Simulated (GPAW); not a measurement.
# Ti2COS MXene monolayer: simulated STM images, part 2 of 2

Wanted: filled- and empty-state images of Ti2COS MXene monolayer, with its work function.

GPAW 26.7.0; GPAW, PAW setups; layer in a repeated cell with vacuum, relaxation of atoms and in-plane cell (the session's first sound run).

So far. Step 2 (Relaxation): The relaxation lowered the energy of the cell by 0.421 eV (energies extrapolated to zero smearing; the optimiser's log prints free energies). The largest force left on a free atom is 0.0098 eV/Å.

## Step 3: Plane waves, PBE

With the geometry fixed, the planar mean of the potential gives the vacuum level on each side.

This step: GPAW, PAW setups; slab in vacuum (GPAW 26.7.0).

The cell differs from the one that the last finished run ended in (c 19.276 → 19.012 Å).

Input file run.py:

```python
import json
import numpy as np
from ase import Atoms
from ase.dft.stm import STM
from gpaw import GPAW, PW

slab = Atoms(
    ['S', 'Ti', 'C', 'Ti', 'O'],
    positions=[
        [0.00000, 1.78620, 7.00000],
        [1.54690, 0.89310, 8.60676],
        [0.00000, 0.00000, 9.80316],
        [0.00000, 1.78620, 11.13060],
        [1.54690, 0.89310, 12.01199]],
    cell=[[3.09379, -0.0, 0.0], [-1.5469, 2.67931, 0.0], [0.0, 0.0, 19.012]],
    pbc=[True, True, False])

slab.calc = GPAW(mode=PW(500), xc='PBE', kpts={'size': (12, 12, 1), 'gamma': True},
                 occupations={'name': 'fermi-dirac', 'width': 0.05}, nbands='160%',
                 convergence={'density': 1e-05}, maxiter=200,
                 poissonsolver={'dipolelayer': 'xy'},
                 symmetry={'tolerance': 1e-3}, txt='slab.txt')
result = {}
energy = slab.get_potential_energy()
fermi = slab.calc.get_fermi_level()
v = slab.calc.get_electrostatic_potential().mean((0, 1)) - fermi
n = slab.calc.get_pseudo_density().mean((0, 1))
L = slab.cell[2, 2]
z = np.arange(len(v)) * L / len(v)
low, high = slab.positions[:, 2].min(), slab.positions[:, 2].max()
below, above = np.interp([low - 4.8, high + 4.8], z, v)
slopes = [np.interp(x, z, np.gradient(v, z)) for x in (low - 4.8, high + 4.8)]
eps = np.array([[slab.calc.get_eigenvalues(k, s) for k in range(len(slab.calc.get_ibz_k_points()))]
                for s in range(slab.calc.get_number_of_spins())]) - fermi
top, bottom = eps[eps < 0].max(), eps[eps > 0].min()
dipole = slab.get_dipole_moment()[2]
print(f'energy {energy:.4f} eV, Fermi level {fermi:.4f} eV, dipole {dipole:.5f} e A')
print(f'potential 4.8 A off the faces, from the Fermi level: lower {below:.4f} eV, upper {above:.4f} eV')
print(f'slope of the potential there: lower {slopes[0]:.5f}, upper {slopes[1]:.5f} eV/A')
print(f'nearest levels on the mesh: {top:.4f} and {bottom:.4f} eV')
print('magnetic moment', round(slab.get_magnetic_moment(), 3))
result.update(energy=energy, fermi=fermi, dipole=dipole, below=below, above=above, slopes=slopes, edges=[top, bottom],
              z=z.tolist(), v=v.tolist(), n=n.tolist(), positions=slab.positions.tolist(),
              forces=slab.get_forces(apply_constraint=False).tolist(), moments=slab.get_magnetic_moments().tolist())

# Images need the states of the whole zone, up to time reversal
slab.calc = slab.calc.fixed_density(symmetry={'point_group': False}, txt='states.txt', nbands='280%',
                                    convergence={'bands': 'CBM+2.3'})
stm = STM(slab)
result['stm'] = []
for bias in [-1.5, 2.0]:
    height = high + 3.0
    current = stm.get_averaged_current(bias, height)
    x, y, h = stm.scan(bias, current)
    i, f = divmod(height / L * stm.ldos.shape[2], 1)
    I = abs((1 - f) * stm.ldos[:, :, int(i)] + f * stm.ldos[:, :, int(i) + 1])
    print(f'bias {bias} V: mean current at 3.0 A {current:.4e}, corrugation {np.ptp(h):.4f} A')
    result['stm'].append(dict(bias=bias, current=current, h=(h - high).tolist(), I=I.tolist()))
json.dump(result, open('result.json', 'w'))
```

The run is started by

```bash
$ OMP_NUM_THREADS=1 OPENBLAS_NUM_THREADS=1 python run.py
```

The log of the run:

```text
energy -38.9427 eV, Fermi level -0.2911 eV, dipole 0.01719 e A
potential 4.8 A off the faces, from the Fermi level: lower 5.9667 eV, upper 5.5851 eV
slope of the potential there: lower -0.00091, upper 0.00048 eV/A
nearest levels on the mesh: -0.0539 and 0.0396 eV
magnetic moment 0.0
bias -1.5 V: mean current at 3.0 A 2.8834e-06, corrugation 0.2870 A
bias 2.0 V: mean current at 3.0 A 1.5623e-05, corrugation 0.1224 A
```

The job ended after 3.8 min (1 thread of Arm Neoverse V1, shared host; peak memory 0.63 GiB).

This step gave:

```yaml
dipole_along_the_normal: 0.01719 e·Å
levels_nearest_the_fermi_level_on_the_mesh: -0.05394, 0.03963 eV from the Fermi level
upper_work_function: 5.585 eV
lower_work_function: 5.967 eV
corrugation_minus_1p5: 0.2870 Å
corrugation_2: 0.1224 Å
```

The electrostatic potential energy of an electron (without an applied field's), less the Fermi level, planar mean oscillates, so the rows of the table below give means over windows of 1 Å about each position, cut where the curve ends. Its maxima inside the range that stand out by 2 % of the span (Å: eV): 7.8: -4.20, 9.3: -6.63, 10.3: -5.13, 11.7: -11.9. Its minima: 7.0: -19.5, 8.7: -17.5, 9.8: -11.2, 11.1: -18.3, 11.9: -12.9.

Electrostatic potential energy of an electron (without an applied field's), less the Fermi level, planar mean against z; means over each step:

```
z (Å)  electrostatic potential energy of an electron (without an applied field's), less the Fermi level, planar mean (eV)
    0                                                                                                                5.89
    1                                                                                                                5.97
    2                                                                                                                5.97
    3                                                                                                                5.97
    4                                                                                                                5.96
    5                                                                                                                5.83
    6                                                                                                                2.68
    7                                                                                                               -13.3
    8                                                                                                               -8.34
    9                                                                                                               -11.7
   10                                                                                                               -7.97
   11                                                                                                               -14.3
   12                                                                                                               -9.24
   13                                                                                                                4.29
   14                                                                                                                5.55
   15                                                                                                                5.58
   16                                                                                                                5.58
   17                                                                                                                5.59
   18                                                                                                                5.58
```

Pseudo valence density, planar mean against z:

| z (Å) | pseudo valence density, planar mean (e/Å³) |
| --- | --- |
| 3.5 | 4.7e-5 |
| 4.0 | 2.2e-4 |
| 4.5 | 0.00106 |
| 5.0 | 0.00528 |
| 5.5 | 0.0259 |
| 6.0 | 0.127 |
| 6.5 | 0.375 |
| 7.0 | 0.416 |
| 7.5 | 0.479 |
| 8.0 | 0.518 |
| 8.5 | 1.37 |
| 9.0 | 0.898 |
| 9.5 | 0.521 |
| 10.0 | 0.505 |
| 10.5 | 0.532 |
| 11.0 | 1.37 |
| 11.5 | 1.13 |
| 12.0 | 0.950 |
| 12.5 | 0.367 |
| 13.0 | 0.0594 |
| 13.5 | 0.00892 |
| 14.0 | 0.00160 |
| 14.5 | 2.8e-4 |
| 15.0 | 5.3e-5 |

Tip height over the top atom over a1 and a2. Sample bias -1.5 V, constant current at the mean current 3.0 Å over the top atom.

Values in Å, 16 rows by 16 columns:
```
2.93 2.94 2.95 2.96 2.96 2.98 3.02 3.02 3.02 3.02 2.98 2.96 2.96 2.95 2.94 2.93
2.95 2.95 2.95 2.94 2.94 2.95 2.96 2.97 2.96 2.95 2.94 2.94 2.95 2.95 2.95 2.96
2.98 2.96 2.94 2.94 2.93 2.92 2.92 2.92 2.92 2.93 2.94 2.94 2.96 2.98 3.01 3.01
3.00 2.96 2.94 2.93 2.91 2.89 2.87 2.89 2.91 2.93 2.94 2.96 3.00 3.03 3.04 3.03
3.02 2.98 2.95 2.92 2.89 2.84 2.84 2.89 2.92 2.95 2.98 3.02 3.04 3.05 3.05 3.04
3.05 3.02 2.96 2.92 2.87 2.84 2.87 2.92 2.96 3.02 3.05 3.06 3.06 3.05 3.06 3.06
3.05 3.02 2.97 2.92 2.89 2.89 2.92 2.97 3.02 3.05 3.07 3.08 3.07 3.07 3.08 3.07
3.04 3.02 2.96 2.92 2.91 2.92 2.96 3.02 3.04 3.06 3.08 3.10 3.10 3.10 3.08 3.06
3.05 3.02 2.95 2.93 2.93 2.95 3.02 3.05 3.06 3.08 3.10 3.12 3.12 3.10 3.08 3.06
3.05 2.98 2.94 2.94 2.94 2.98 3.05 3.07 3.08 3.10 3.12 3.13 3.12 3.10 3.08 3.07
3.02 2.96 2.94 2.94 2.96 3.02 3.06 3.08 3.10 3.12 3.13 3.13 3.12 3.10 3.08 3.06
3.00 2.96 2.95 2.96 3.00 3.04 3.06 3.07 3.10 3.12 3.12 3.12 3.10 3.07 3.06 3.04
2.98 2.95 2.95 2.98 3.03 3.05 3.05 3.07 3.10 3.10 3.10 3.10 3.07 3.05 3.05 3.03
2.95 2.94 2.95 3.01 3.04 3.05 3.06 3.08 3.08 3.08 3.08 3.08 3.06 3.05 3.04 3.01
2.93 2.93 2.96 3.00 3.03 3.04 3.06 3.07 3.06 3.06 3.07 3.06 3.04 3.03 3.01 2.96
2.92 2.93 2.95 2.98 3.00 3.02 3.05 3.05 3.04 3.05 3.05 3.02 3.00 2.98 2.95 2.93
```
Columns: a1 from 0 to 0.938; rows upwards: a2 from 0 to 0.938.

Local density of states summed over the bias window over a1 and a2. Sample bias -1.5 V, constant height 3.0 Å over the top atom.

Ten even steps from '0' (1.95 × 1e-6 arbitrary) to '9' (3.84 × 1e-6 arbitrary):
```
1112345555432111
2111123332111123
3210011110012355
4310000000134676
5421000012456776
6531000135677777
7531001357887788
6531013567888887
7520125778999987
6410146889999988
5311357889999887
4212467789998776
3113677789987776
2125677888887765
1135667877876653
1123456767654321
```
Columns: a1 from 0 to 0.938; rows upwards: a2 from 0 to 0.938.

Tip height over the top atom over a1 and a2. Sample bias 2 V, constant current at the mean current 3.0 Å over the top atom.

Ten even steps from '0' (2.91 Å) to '9' (3.04 Å):
```
1344689999864431
3434678887643433
5445677776544555
6666777776666676
7877777777877777
9987777789987778
9987777899977779
9987778999877789
9976679999888899
9865689988999889
7644678778998778
6434677778987777
5445677778877776
3335777789877775
1135678999987653
0135679999976531
```
Columns: a1 from 0 to 0.938; rows upwards: a2 from 0 to 0.938.

Local density of states summed over the bias window over a1 and a2. Sample bias 2 V, constant height 3.0 Å over the top atom.

Ten even steps from '_' (1.20 × 1e-5 arbitrary) to '@' (1.71 × 1e-5 arbitrary):
```
..----==**%%@@@@@@@@%%**==----..
==------**%%%%%%%%%%**------====
++==--==**########**==--==++****
********##%%##%%##**********##**
##%%%%##%%%%%%%%##%%%%##########
@@@@%%####%%####%%@@@@%%######%%
@@@@%%##%%%%##%%@@@@@@########@@
@@@@%%######%%@@@@@@%%######%%@@
@@@@%%****%%@@@@@@@@%%%%%%%%@@@@
@@%%**==**%%@@@@%%%%@@@@@@%%%%@@
##**----**##%%####%%@@@@%%####%%
**==--==**########%%@@%%########
++----++**########%%%%########**
==--==**########%%@@%%########**
....==****##%%@@@@@@@@%%##****==
__..==++**##@@@@@@@@@@##**++==..
```
Columns: a1 from 0 to 0.938; rows upwards: a2 from 0 to 0.938.

The potential is flat to 9.1e-4 eV/Å where it is read, so the vacuum is wide enough.

## Step 4: Outcome

| Quantity | Value |
| --- | --- |
| work function, upper and lower face | 5.585 and 5.967 eV |
| dipole along the normal | 0.0172 e Å |
| corrugation at -1.5 V | 0.287 Å |
| corrugation at 2 V | 0.122 Å as printed, 0.091 Å or less without short-wave noise |

**Reading.** At 2 V GPAW's map carries short-wave noise, which can't be real at this height: without waves under 1.5 Å it spans 0.091 Å against 0.12 Å printed. The reading below uses the filtered value, which may still be too high. The corrugation at constant current is largest at -1.5 V, where the tip height varies by 0.29 Å over the cell. Negative sample bias images filled states, positive bias empty ones. The two faces differ by 0.38 eV, the step that the slab's dipole makes (e p/(ε0 A) gives 0.38 eV), so the dipole layer is needed. The images are of Tersoff-Hamann type: an s-wave tip, no tip-sample forces, heights closer than in a microscope. The relaxation of atoms and cell ran in a fully periodic cell without the dipole layer, so the atoms of this polar layer felt a small spurious field. The runs had no spin polarisation, so a magnetic state, which thin layers of d-metal atoms can have, wasn't tested. The layer's cell and atoms come from the relaxation; spin-orbit coupling and temperature are left out.

[Logs are printed without paths, hosts, clocks, repeated set-up lines and the standing remarks that a program may print on its own settings, such as how far it seeks lower states.]

[Hosts, paths, dates, database ids (printed as entryN), source tags and the programs' standing remarks are cut or masked in the printed files.]
